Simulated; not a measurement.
# AlIn7As8 (In on 88 % of the Al sites, one arrangement): spectral function in the small cell's zone, part 2 of 2

How much of the parent's band structure survives the second element in AlIn7As8 (In on 88 % of the Al sites, one arrangement)? Spin–orbit coupling is left out of the bands unless a step names it.

DFT, LDA, plane-wave PAW, scalar-relativistic; PAW set soft_1.

So far: The structure; Relaxing the atoms.

The structure was built from a prototype and need not be the compound's stable phase.

### Step 3. Effective bands

The supercell folds the bands of 8 small cells together. Projecting each state on the small cell's wave vectors undoes that and gives the initial-state part of what angle-resolved photoemission maps, without matrix elements.

Input file input.yaml:

```yaml
crystal:
  lattice:
    - [0.0, 6.008375, 6.008375]
    - [6.008375, 0.0, 6.008375]
    - [6.008375, 6.008375, 0.0]
  atoms:
    - { symbol: In, position: [0.0, 0.0, 0.0] }
    - { symbol: In, position: [-0.0006472478, -0.0006472478, 0.5006472478] }
    - { symbol: In, position: [-0.0006472478, 0.5006472478, -0.0006472478] }
    - { symbol: In, position: [-0.0006472478, 0.5006472478, 0.5006472478] }
    - { symbol: In, position: [0.5006472478, -0.0006472478, -0.0006472478] }
    - { symbol: In, position: [0.5006472478, -0.0006472478, 0.5006472478] }
    - { symbol: In, position: [0.5006472478, 0.5006472478, -0.0006472478] }
    - { symbol: Al, position: [0.5, 0.5, 0.5] }
    - { symbol: As, position: [0.1250052826, 0.1250052826, 0.1250052826] }
    - { symbol: As, position: [0.1250052826, 0.1250052826, 0.6249841521] }
    - { symbol: As, position: [0.1250052826, 0.6249841521, 0.1250052826] }
    - { symbol: As, position: [0.1398841828, 0.6200386057, 0.6200386057] }
    - { symbol: As, position: [0.6249841521, 0.1250052826, 0.1250052826] }
    - { symbol: As, position: [0.6200386057, 0.1398841828, 0.6200386057] }
    - { symbol: As, position: [0.6200386057, 0.6200386057, 0.1398841828] }
    - { symbol: As, position: [0.6200386057, 0.6200386057, 0.6200386057] }
kpoints:
  mp_grid: { grid: [4, 4, 4] }
scf:
  occupations: { method: fermi_dirac, width: 0.02 }
  n_extra_bands: 22
hamiltonian:
  xc: lda
  pseudopotentials: { kind: paw, paw: { folder: soft_1 }, xc_functional: pbe }
output:
  forces: true
  stress: true
  dos:
    projected: true
    de: 0.05
    e_range: [-30, 12]
    method: { smearing: { sigma: 0.1, scheme: gaussian } }
  eigenstates:
    kpoints:
      - [0.0, 0.0, 0.0]
      - [-0.1, -0.1, -0.1]
      - [-0.2, -0.2, -0.2]
      - [-0.3, -0.3, -0.3]
      - [-0.4, -0.4, -0.4]
      - [0.5, 0.5, 0.5]
      # [... 26 more points ...]
      - [0.125, 0.125, 0.25]
      - [0.0625, 0.0625, 0.125]
    e_range: [-7.0, 6.0]
    unfold: { supercell_matrix: [[2, 0, 0], [0, 2, 0], [0, 0, 2]] }
```

On the command line:

```console
dft run input.yaml --threads 4 --pin off --max-ram 11264MiB --backend cpu --events-out ev --progress --plain --runs-dir out
```

Numbers of over 12 decimals in the logs are rounded to 6 here.

Output:

```text
[...]
Crystal: 16 atoms, lattice volume = 433.812 Å³
Basis set: ecut = 420 eV, 8441 PW (Γ)
Bands: 129, of which v1, the nominal top of the filled ones, is band 107 counted from 1 (106 counted from 0)
Symmetry: 24 space group operations
[...]
k-points: 8 of 64 (time reversal used)
[...]
SCF iter   1: F=—  HF=-76907.531697 eV  |F-HF|=—  |Δ(HF+E_count)|=         —  Δρ=2.87e-2  dr2=3.31e0  ethr=3.10e-3  ⟨swp⟩=6.0  Hψ=4015  notcnv=0  defer=13
[...]
SCF iter   9: F=-76906.440174 eV  HF=-76906.440174 eV  |F-HF|=6.71e-9  |Δ(HF+E_count)|=   6.11e-8  Δρ=1.44e-6  dr2=1.41e-8  ethr=4.67e-11  ⟨swp⟩=4.0  Hψ=3635  notcnv=0
SCF 1 converged in 9 iterations: F = -76906.440174 eV  dr2 = 1.41e-8
[...]
NSCF: frozen V_eff on 34 k-points
SCF converged after 9 iterations
Free energy (F): -76906.440174 eV
[...]
Internal energy: -76906.438968 eV  (E = F + TS)
E sigma→0 (E₀):  -76906.439571 eV
Entropy (-TS):   -0.001206 eV (-0.075 meV/atom)
Fermi energy:    7.162665 eV
[...]
--- Forces (eV/Å), atoms counted from 1 ---
  atom   1  In     0.00000000    -0.00000000     0.00000000
  atom   2  In     0.00000000    -0.00000000     0.00004494
  atom   3  In     0.00000000     0.00004494     0.00000000
  atom   4  In    -0.00004494    -0.00000000     0.00000000
  atom   5  In     0.00004494    -0.00000000    -0.00000000
  atom   6  In     0.00000000    -0.00004494     0.00000000
  atom   7  In     0.00000000    -0.00000000    -0.00004494
  atom   8  Al     0.00000000    -0.00000000     0.00000000
  atom   9  As    -0.00003442    -0.00003442    -0.00003442
  atom  10  As     0.00003442     0.00003442    -0.00003442
  atom  11  As     0.00003442    -0.00003442     0.00003442
  atom  12  As    -0.00009362     0.00009362     0.00009362
  atom  13  As    -0.00003442     0.00003442     0.00003442
  atom  14  As     0.00009362    -0.00009362     0.00009362
  atom  15  As     0.00009362     0.00009362    -0.00009362
  atom  16  As    -0.00009362    -0.00009362    -0.00009362
  max |Σ_I F_I| component: 7.78e-16 eV/Å
--- Stress (GPa, compression-positive) ---
       -0.981589       0.000000      -0.000000
       -0.000000      -0.981589       0.000000
       -0.000000       0.000000      -0.981589
  P = ⅓ Tr σ = -0.9816 GPa (-9.816 kbar)
--- Band table (eV; the first three rows and the last of 8) ---
  k-point 0: bands = [... 103 lower, 6.2809, 6.9454, 7.1487, 7.1487, 7.1487, 8.0255, 8.0255, 8.0255, ... 18 higher]
  k-point 1: bands = [... 103 lower, 6.3117, 6.3117, 6.9821, 6.9821, 8.1185, 8.2877, 8.8188, 8.8188, ... 18 higher]
  k-point 2: bands = [... 103 lower, 6.5240, 6.5240, 6.6863, 6.6863, 8.3028, 8.4478, 9.1486, 9.1486, ... 18 higher]
  k-point 7: bands = [... 103 lower, 5.9687, 6.0964, 6.1322, 6.1493, 9.8035, 9.8622, 9.8985, 9.9925, ... 18 higher]
```

Elapsed: 1.7 min, on 4 threads of Arm Neoverse V1, shared host; peak memory 2.3 GiB; 6.5 min of CPU time.

This step gave:

```yaml
pressure: -0.9816 GPa
zero_of_energy: Fermi level
share_of_occupied_states_in_no_projected_shell: 0.0023 of the occupied states in the window
dos_at_the_fermi_level: 0.7275 states/eV/cell
```

A(k,E), total over k along the path and E. Zero: Fermi level.

Ten even steps from '_' (0.00 eV⁻¹) to '@' (4.16 eV⁻¹), each cell a mean:
```
++++++++##%%--....==::________________::..____..--==----::..
__________--%%@@@@++__________________..__________::==**%%@@
______________....::..______________::________________......
____________________::::::..______..________....____________
____________________..==----::......____..::::::::::________
____________________::__::::----------::::..______..::______
____..::----..____::..____..::----..__________________::____
----::..____::......__________________________________..::__
____________..==--..__________________________________..--==
______..--******@@**::____________________________::--==++@@
==++****==..__--..::++::______________________::--....::::..
--::..______..____....==--________________..::..__..::....__
____________..____....__--++::______..::--::____..::__..____
__________....______::____..++****==::..______..::____::____
__________..__________::__________::::______..::____::______
________..____________..____________..------::____::________
________::______________..______________________....________
______::________________....__________________..::__________
____::____________________::..______________..::____________
..::..______________________::..____..::::--::______________
::..__________________________::----::....__________________
____________________________________________________________
```
Columns: k along the path (Å⁻¹) from 0 to 3.43 (not evenly spaced); rows upwards: E (eV) from -6.7 to 4.68.

Peaks of A(k,E) at the labelled points: for each region the eleven nearest the zero at most, each over 6 % of that point's highest, and the highest may be left out; weight and spread sum the levels within three half widths or 0.3 eV, so near peaks share levels. Peaks of the spectral function:

| point | weight on | E (eV) | A (1/eV) | weight near the peak | rms spread of levels (eV) |
| --- | --- | --- | --- | --- | --- |
| L | total | -5.82 | 2.649 | 0.999 | 0.077 |
| L | total | -1.1 | 3.002 | 1.948 | 0.105 |
| L | total | -0.9 | 4.285 | 1.948 | 0.105 |
| L | total | 0.86 | 2.504 | 0.956 | 0.07 |
| L | total | 4.62 | 3.363 | 1.95 | 0.129 |
| Γ | total | -0.02 | 9.393 | 3.739 | 0.09 |
| Γ | total | 3.88 | 9.091 | 2.876 | 0 |
| X | total | -5.86 | 3.011 | 0.997 | 0.054 |
| X | total | -2.32 | 4.991 | 1.962 | 0.05 |
| X | total | 1.46 | 3.192 | 0.953 | 0 |
| X | total | 1.8 | 2.318 | 0.646 | 0 |
| X | total | 2.28 | 1.171 | 0.325 | 0 |
| U | total | -5.72 | 2.913 | 0.989 | 0.04 |
| U | total | -3.32 | 3.048 | 0.948 | 0 |
| U | total | -1.96 | 2.964 | 0.937 | 0.031 |
| U | total | 2.06 | 1.936 | 0.957 | 0.102 |
| U | total | 4.3 | 2.741 | 0.878 | 0.047 |
| K | total | -5.72 | 2.913 | 0.989 | 0.04 |
| K | total | -3.32 | 3.048 | 0.948 | 0 |
| K | total | -1.96 | 2.964 | 0.937 | 0.031 |
| K | total | 2.06 | 1.936 | 0.957 | 0.102 |
| K | total | 4.3 | 2.741 | 0.878 | 0.047 |

The DOS has structure finer than the step of the table below, so its rows give means over 1 eV, whole bins alone (the curve runs from -16.3 to 4.42 eV). Peaks (eV: height): total -14.2: 234; As 4p -5.7: 10.4, -2.7: 11.9, -2.0: 11.2, -1.0: 11.0; In 5p -2.7: 5.53, -2.0: 4.32, 3.3: 4.46, 4.2: 7.71; As 4s -14.4: 2.78, -11.4: 2.97, -10.5: 9.94, -10.0: 11.3; In 5s -5.7: 10.4, 1.9: 3.55, 2.8: 3.71, 4.2: 1.83.

DOS against E, zero at the Fermi level; means over each step; 7 of 8 lines; values in states/eV/cell:

| E (eV) | total | As 4p | In 5p | As 4s | In 5s | Al 3p | In 4d |
| --- | --- | --- | --- | --- | --- | --- | --- |
| -15 | 3.12 | 0.00711 | 0.0240 | 0.157 | 0.00394 | 0.00133 | 2.93 |
| -14 | 66.9 | 0.349 | 0.0877 | 0.550 | 0.0207 | 0.0125 | 65.8 |
| -13 | 0 | 0 | 0 | 0 | 0 | 0 | 0 |
| -12 | 0.700 | 0.0110 | 0.0563 | 0.411 | 0.177 | 0.00757 | 0.00978 |
| -11 | 5.89 | 0.139 | 0.917 | 3.49 | 0.812 | 0.161 | 0.231 |
| -10 | 9.41 | 0.104 | 1.75 | 6.20 | 0.461 | 0.258 | 0.541 |
| -9 | 0 | 0 | 0 | 0 | 0 | 0 | 0 |
| -8 | 0 | 0 | 0 | 0 | 0 | 0 | 0 |
| -7 | 0 | 0 | 0 | 0 | 0 | 0 | 0 |
| -6 | 6.20 | 2.79 | 0.306 | 0.133 | 2.69 | 0.0535 | 0.0146 |
| -5 | 6.29 | 2.86 | 0.396 | 0.458 | 2.13 | 0.0685 | 0.0365 |
| -4 | 1.94 | 0.901 | 0.121 | 0.263 | 0.518 | 0.0234 | 0.0189 |
| -3 | 10.0 | 5.87 | 2.74 | 0.276 | 0.496 | 0.458 | 0.0585 |
| -2 | 12.8 | 8.42 | 3.09 | 0.186 | 0.355 | 0.517 | 0.0821 |
| -1 | 9.31 | 6.96 | 1.95 | 0.0378 | 0.0829 | 0.131 | 0.0894 |
| 0 | 1.50 | 1.23 | 0.195 | 0.0128 | 0.0177 | 0.00595 | 0.0199 |
| 1 | 1.08 | 0.170 | 0.274 | 0.208 | 0.299 | 0.0578 | 0.00194 |
| 2 | 8.97 | 2.09 | 2.66 | 1.17 | 1.77 | 0.497 | 0.0216 |
| 3 | 10.5 | 2.92 | 3.07 | 0.898 | 1.85 | 0.419 | 0.0218 |

Simulated valence spectra by photon energy, shown to 13 eV, since a deeper line would dwarf them at some energies; the 100 % can be that line's tail at the edge; this run's widths, added to any smearing of the DOS itself: Gaussian 0.2 eV, Lorentzian 0.05 eV plus 0.08 an eV of depth. Table of intensity by binding energy, zero at the Fermi level; values in % of the maximum within 13 eV:

| binding energy (eV) | 21.2 eV | 60 eV | 1486.7 eV | 2150 eV | 5414.7 eV |
| --- | --- | --- | --- | --- | --- |
| -1.0 | 1.13 | 0.914 | 1.28 | 1.37 | 1.70 |
| -0.5 | 1.84 | 1.00 | 1.56 | 1.70 | 2.17 |
| 0.0 | 11.8 | 1.51 | 4.64 | 5.27 | 7.40 |
| 0.5 | 39.3 | 2.69 | 12.7 | 14.7 | 21.0 |
| 1.0 | 88.1 | 4.60 | 27.4 | 32.0 | 47.3 |
| 1.5 | 87.1 | 4.51 | 27.6 | 32.5 | 49.4 |
| 2.0 | 98.6 | 5.09 | 32.4 | 38.4 | 60.9 |
| 2.5 | 68.9 | 4.02 | 23.0 | 27.3 | 43.1 |
| 3.0 | 56.2 | 3.90 | 20.5 | 24.5 | 40.1 |
| 3.5 | 24.2 | 2.97 | 11.3 | 13.4 | 23.1 |
| 4.0 | 13.4 | 2.81 | 8.65 | 10.4 | 19.0 |
| 4.5 | 17.8 | 3.36 | 11.7 | 14.4 | 27.6 |
| 5.0 | 26.4 | 4.06 | 16.5 | 20.4 | 40.6 |
| 5.5 | 43.5 | 5.11 | 25.7 | 32.2 | 66.5 |
| 6.0 | 18.7 | 4.02 | 13.1 | 16.0 | 31.2 |
| 6.5 | 5.08 | 3.71 | 6.37 | 7.25 | 11.6 |
| 7.0 | 2.45 | 4.08 | 5.63 | 6.16 | 8.72 |
| 7.5 | 1.57 | 4.68 | 6.00 | 6.48 | 8.75 |
| 8.0 | 1.20 | 5.51 | 6.97 | 7.54 | 10.2 |
| 8.5 | 1.11 | 6.68 | 8.70 | 9.51 | 13.5 |
| 9.0 | 1.31 | 8.49 | 12.0 | 13.5 | 20.9 |
| 9.5 | 2.32 | 12.0 | 20.4 | 23.9 | 42.3 |
| 10.0 | 4.74 | 18.5 | 37.4 | 45.4 | 88.4 |
| 10.5 | 5.03 | 21.5 | 41.7 | 50.2 | 95.9 |
| 11.0 | 3.23 | 23.0 | 36.7 | 42.4 | 72.8 |
| 11.5 | - | 27.8 | 35.7 | 39.1 | 55.8 |
| 12.0 | - | 38.3 | 42.0 | 43.6 | 49.5 |
| 12.5 | - | 59.8 | 61.1 | 61.7 | 60.3 |

Maxima picked by a test of local sharpness, so broad peaks and shoulders can be missing; peaks within 0.45 eV of a curve's cut are left out. Valence peaks, by row:

| photon energy (eV) | binding energy (eV) | height (% of the maximum within 13 eV) | main shell | its share (%) |
| --- | --- | --- | --- | --- |
| 21.2 | 10.3 | 5.333 | In 5p | 67.58 |
| 21.2 | 5.55 | 44.22 | As 4p | 94.84 |
| 21.2 | 2.65 | 76.62 | As 4p | 88.14 |
| 21.2 | 1.95 | 100 | As 4p | 90.01 |
| 21.2 | 1.05 | 90.14 | As 4p | 92.33 |
| 21.2 | 0.25 | 28.4 | As 4p | 95.15 |
| 60 | 14.25 | 529.3 | In 4d | 99.95 |
| 60 | 5.55 | 5.151 | In 4d | 60.94 |
| 60 | 2.7 | 4.415 | In 4d | 56.22 |
| 60 | 1.9 | 5.171 | In 4d | 53.95 |
| 60 | 1 | 4.673 | In 4d | 60.88 |
| 1487 | 14.25 | 523 | In 4d | 99.5 |
| 1487 | 10.35 | 42.37 | As 4s | 48.8 |
| 1487 | 5.55 | 26.13 | As 4p | 41.7 |
| 1487 | 2.65 | 25.91 | As 4p | 67.7 |
| 1487 | 1.95 | 33 | As 4p | 70.84 |
| 1487 | 1.05 | 27.98 | As 4p | 77.26 |
| 2150 | 14.25 | 520.4 | In 4d | 99.32 |
| 2150 | 10.35 | 51.37 | As 4s | 55.73 |
| 2150 | 5.55 | 32.79 | In 5s | 40.07 |
| 2150 | 2.65 | 30.82 | As 4p | 66.02 |
| 2150 | 1.95 | 39.2 | As 4p | 69.18 |
| 2150 | 1.05 | 32.67 | As 4p | 76.75 |
| 5415 | 14.25 | 465.5 | In 4d | 98.21 |
| 5415 | 10.3 | 100 | As 4s | 73.57 |
| 5415 | 5.55 | 67.83 | In 5s | 56.59 |
| 5415 | 2.7 | 49.51 | As 4p | 57.21 |
| 5415 | 1.9 | 62.46 | As 4p | 60.96 |
| 5415 | 1.05 | 48.39 | As 4p | 72.9 |

Shapes are the site's partial DOS without matrix elements, which overweights lines from ligand s bands. The intensity by emission energy less the core level's binding energy, zero at the Fermi level; read off at these points; values in % of the unpolarised maximum:

| emission energy less the core level's binding energy (eV) | Al K-beta | Al L2,3 | As K-beta valence | As L3-N1 |
| --- | --- | --- | --- | --- |
| -16.0 | 1.05 | 0.575 | 2.16 | 5.83 |
| -15.0 | 1.92 | 1.10 | 2.95 | 10.7 |
| -14.0 | 2.80 | 1.70 | 3.52 | 14.6 |
| -13.0 | 3.89 | 2.94 | 3.66 | 19.3 |
| -12.0 | 9.68 | 11.1 | 4.13 | 40.3 |
| -11.0 | 27.0 | 25.1 | 5.10 | 83.5 |
| -10.8 | 30.9 | 26.0 | 5.31 | 91.5 |
| -10.4 | 34.9 | 23.9 | 5.75 | 99.8 |
| -10.0 | 31.0 | 17.4 | 6.22 | 92.9 |
| -9.0 | 10.7 | 4.62 | 7.99 | 42.1 |
| -8.0 | 4.74 | 3.12 | 11.8 | 17.5 |
| -7.0 | 4.56 | 6.09 | 20.4 | 10.3 |
| -6.0 | 11.5 | 50.5 | 36.0 | 10.6 |
| -5.4 | 16.9 | 99.3 | 44.2 | 12.6 |
| -5.0 | 16.7 | 85.0 | 47.4 | 13.1 |
| -4.0 | 22.8 | 36.2 | 57.0 | 11.2 |
| -3.0 | 76.6 | 26.2 | 80.9 | 9.14 |
| -2.4 | 99.6 | 17.1 | 94.9 | 7.87 |
| -2.0 | 92.3 | 15.8 | 99.6 | 7.09 |
| -1.9 | 87.5 | 15.1 | 99.9 | 6.85 |
| -1.0 | 36.5 | 5.47 | 86.5 | 3.97 |
| 0.0 | 8.08 | 1.62 | 50.7 | 2.13 |
| 1.0 | 2.81 | 0.530 | 24.9 | 1.33 |

Shapes are the site's partial DOS without matrix elements, which overweights lines from ligand s bands. Emission peaks, by row:

| line | energy (eV) | height (%) |
| --- | --- | --- |
| Al K-beta | -10.4 | 34.97 |
| Al K-beta | -5.25 | 17.1 |
| Al K-beta | -2.35 | 100 |
| Al L2,3 | -10.75 | 26.03 |
| Al L2,3 | -5.35 | 100 |
| As K-beta valence | -1.85 | 100 |
| As L3-N1 | -10.35 | 100 |
| As L3-N1 | -5 | 13.11 |

The spectra weight each projected shell by its atomic cross section (Dirac–Hartree–Slater) and angular factor, for unpolarised light with the analyser at 54.7° from the beam. Broadening, on top of any smearing of the DOS itself: a Gaussian of 0.2 eV and a Lorentzian of 0.05 eV plus 0.08 times the binding energy (full widths), Fermi edge at 77 K. Curves are cut 10 eV under the photon energy, above any shell that the free atom's threshold puts out of reach, or at the lower edge of the window: 11.2 eV at 21.2 eV, 16.3 eV at 60 eV, 16.3 eV at 1486.7 eV, 16.3 eV at 2150 eV and 16.3 eV at 5414.7 eV. Dipole terms alone, which is rough above 3 keV; no background, satellites or final-state effects.

How the area divides among the shells (%):

| shell | 21.2 eV | 60 eV | 1486.7 eV | 2150 eV | 5414.7 eV |
| --- | --- | --- | --- | --- | --- |
| In 5s | 0.1 | 0.2 | 1.6 | 2.2 | 5.8 |
| In 5p | 9.9 | 0.1 | 1.1 | 1.5 | 2.8 |
| In 4d | 0.0 | 98.7 | 86.5 | 83.2 | 68.0 |
| As 4s | 0.2 | 0.5 | 4.5 | 6.0 | 14.0 |
| As 4p | 89.2 | 0.5 | 6.3 | 7.0 | 9.1 |

Cross sections used, in Mb an electron:

| shell | 21.2 eV | 60 eV | 1486.7 eV | 2150 eV | 5414.7 eV |
| --- | --- | --- | --- | --- | --- |
| In 5s | 0.0079 | 0.042 | 5.0e-4 | 2.6e-4 | 4.3e-5 |
| In 5p | 0.37 | 0.018 | 2.4e-4 | 1.2e-4 | 1.4e-5 |
| In 4d | - | 3.0 | 0.0031 | 0.0011 | 5.7e-5 |
| As 4s | 0.0061 | 0.085 | 9.1e-4 | 4.5e-4 | 6.7e-5 |
| As 4p | 1.3 | 0.033 | 5.2e-4 | 2.2e-4 | 1.8e-5 |

States with weight above 0.08 nearest the zero at L of the zone, within the window kept, -5.9 to 4.7 eV (levels that the program groups as degenerate share a row):

| E (eV) | weight, total |
| --- | --- |
| -5.83 | 0.75 |
| -5.64 | 0.20 |
| -1.12 | 0.71 |
| -0.91 | 0.75 |
| -0.88 | 0.49 |
| 0.86 | 0.71 |
| 1.02 | 0.24 |
| 4.44 | 0.48 |
| 4.61 | 0.72 |

States with weight above 0.08 nearest the zero at Γ of the zone, within the window kept, -5.9 to 4.7 eV (levels that the program groups as degenerate share a row):

| E (eV) | weight, total |
| --- | --- |
| -0.22 | 0.98 |
| -0.01 | 2.76 |
| 0.86 | 0.09 |
| 3.87 | 2.88 |
| 4.61 | 0.09 |

States with weight above 0.08 nearest the zero at X of the zone, within the window kept, -5.9 to 4.7 eV (levels that the program groups as degenerate share a row):

| E (eV) | weight, total |
| --- | --- |
| -5.87 | 0.27 |
| -5.86 | 0.66 |
| -2.37 | 0.96 |
| -2.27 | 1.00 |
| 1.45 | 0.95 |
| 1.81 | 0.65 |
| 2.28 | 0.33 |

States with weight above 0.08 nearest the zero at U of the zone, within the window kept, -5.9 to 4.7 eV (levels that the program groups as degenerate share a row):

| E (eV) | weight, total |
| --- | --- |
| -5.72 | 0.85 |
| -5.61 | 0.13 |
| -3.32 | 0.95 |
| -1.96 | 0.91 |
| 1.77 | 0.10 |
| 1.92 | 0.34 |
| 2.08 | 0.43 |
| 4.31 | 0.85 |

The largest force component on a free atom is 0.000 eV/Å, so the atoms are at rest for these settings too. At the Fermi level the DOS is 0.73 states/eV a cell, a small value.

### Step 4. What came out

```json
{
  "least gap of the main run, on its meshes and path": "under 0.05 eV or none",
  "weight of the stored levels near the edges (6 eV each way at most) held by levels of under half a state": "21 %, in 9.3 levels a point",
  "strongest listed peak within 13 eV of the zero, at 1486.7 eV": "10.3 eV binding, led by As 4s",
  "strongest listed peak within 13 eV of the zero, at 21.2 eV": "1.9 eV binding, mostly As 4p"
}
```

**Reading.** In AlIn7As8 (In on 88 % of the Al sites, one arrangement), 67 % of the unfolded weight of the stored levels near the edges (6 eV each way at most) lies in levels of weight 0.8 or more, which follow one band of the small cell, and 21 % in levels under 0.5; close or degenerate levels can share a band's weight without a visible splitting, and the cell has no clear gap on its mesh. At 21.2 eV the valence spectrum has its highest listed peaks within 10.8 eV at 0.2 eV (As 4p), 1.1 eV (As 4p), 1.9 eV (As 4p), 2.6 eV (As 4p) and 5.5 eV (As 4p). At 1486.7 eV the valence spectrum has its highest listed peaks within 13 eV at 1.1 eV (As 4p), 1.9 eV (As 4p), 2.6 eV (As 4p), 5.5 eV (mixed, As 4p leading) and 10.3 eV (mixed, As 4s leading), and the deeper In 4d line at 14.2 eV is higher still (without the spin–orbit splitting that a measurement shows). The shell named is the one with most of the intensity, cross sections included, not always the one with most states there. In the main run, from 1486.7 eV towards hard X-rays the As 4s share grows by 10 points, as its cross section falls more slowly with photon energy than those of the shells it gains on. Semilocal functionals put filled localised shells such as In 4d too near the top of the filled states. Spin–orbit coupling is left out, which matters for the heavy atoms here. Point labels of the unfolded spectra are those of the small cell's ideal zone; band tables of other cells use their own zones, and a strained cell shifts the points a little. One cell of 16 atoms and one direction of each star were sampled; over many such cells the split levels would merge into broadened bands.

[Logs are printed without paths, hosts, clocks, repeated set-up lines and the standing remarks that a program may print on its own settings, such as how far it seeks lower states.]

[Hosts, paths, dates, database ids (printed as entryN), source tags and the programs' standing remarks are cut or masked in the printed files.]

[Maps of the electrostatic potential energy from the program leave out the sawtooth potential of an applied field or a dipole correction, so their vacuum need not be flat; work functions include it.]
